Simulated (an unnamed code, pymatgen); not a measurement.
**Powder indexing, worked**

The list is the powder pattern of one crystalline phase, taken with Cu Kα (mean) X-rays, λ = 1.54184 Å. Its formula is Ba2MgAl2Sn2. Its calculated density is 4.18 g/cm³.

Simulated with pymatgen: kinematic powder X-ray diffraction, neutral independent atoms without anomalous dispersion, Lorentz-polarisation factor of an unpolarised beam without monochromator; no thermal factor. The library's third form-factor coefficient of Sn was corrected from 2.118 to 2.78. Listed are lines of intensity 0.5 or more between 10° and 50°.

2θ in degrees (relative intensity): 17.504 (55), 18.038 (6.6), 21.921 (3.2), 23.531 (3.2), 26.281 (100), 26.387 (28), 27.741 (64), 28.189 (59), 29.479 (30), 31.753 (76), 35.415 (44), 35.715 (4.2), 36.544 (3.6), 36.767 (18), 37.585 (49), 39.506 (32), 39.765 (14), 40.537 (2.7), 42.961 (1.3), 43.510 (11), 43.746 (1.2), 44.001 (5.7), 44.701 (13), 44.717 (0.9), 44.889 (17), 45.633 (0.9), 46.724 (17), 48.136 (11), 49.236 (25)

**Task.** Index the lines, give the cell and say what the absences tell of the space group.

The lines index on orthorhombic axes, where 1/d² = h²/a² + k²/b² + l²/c². Least squares over the listed lines gives 1/a² = 0.048047, 1/b² = 0.038915 and 1/c² = 0.002435 Å⁻².

```
2θ (°)  1/d² obs  hkl  1/d² calc
17.504   0.03896  004    0.03896
18.038   0.04135  011    0.04135
21.921   0.06083  013    0.06083
23.531   0.06996  103    0.06996
26.281   0.08696  110    0.08696
26.387   0.08765  006    0.08765
27.741   0.09670  112    0.09670
28.189   0.09978  015    0.09978
29.479   0.10892  105    0.10892
31.753   0.12592  114    0.12592
35.415   0.15566  020    0.15566
35.715   0.15822  017    0.15822
36.544   0.16540  022    0.16540
36.767   0.16735  107    0.16735
37.585   0.17461  116    0.17461
39.506   0.19219  200    0.19219
39.765   0.19461  024    0.19462
40.537   0.20192  202    0.20193
```

(The table shows the first 18 lines; the rest index alike.) Cell: a = 4.5621 Å, b = 5.0692 Å, c = 20.2661 Å; volume 468.7 Å³. The axes may be named in another order, which changes the symbols below.

All indices obey h+k+l=2n, so the lattice is body-centred (I). The space group sets no further condition on zones or rows. Absences alone leave I222, I2_12_12_1, I2mm, Im2m, Imm2 and Immm; intensities must choose among them.

Z = ρV/(1.6605 M) = 4.18 × 468.7/(1.6605 × 590.34) = 2.00, so Z = 2.

The structure behind the pattern is Ba₂MgAl₂Sn₂ in Immm (no. 71):

| site | atom | x | y | z |
| --- | --- | --- | --- | --- |
| 4i | Ba | 1/2 | 1/2 | 0.6769 |
| 4i | Sn | 1/2 | 1/2 | 0.8656 |
| 4j | Al | 0 | 1/2 | 0.9399 |
| 2b | Mg | 1/2 | 0 | 0 |

The structure is made up (other elements in a known structure type) and was relaxed with DFT (PBE) in that symmetry; it need not be stable.

Run times and hardware (Ba2MgAl2Sn2), all on 4 threads of Intel Xeon Platinum 8375C at 2.90GHz (Ice Lake), shared host:

| program | run | level | atoms | k-mesh | cutoff | wall time |
| --- | --- | --- | --- | --- | --- | --- |
| pymatgen | X-ray powder pattern | – | – | – | – | 1.4 s |
| unnamed code | cell relaxation | PBE | 7 | 8×8×8 | 420 eV | 60 s |

[Logs are printed without paths, hosts, clocks, repeated set-up lines and the standing remarks that a program may print on its own settings, such as how far it seeks lower states.]

[A formula made up here can match a known compound.]
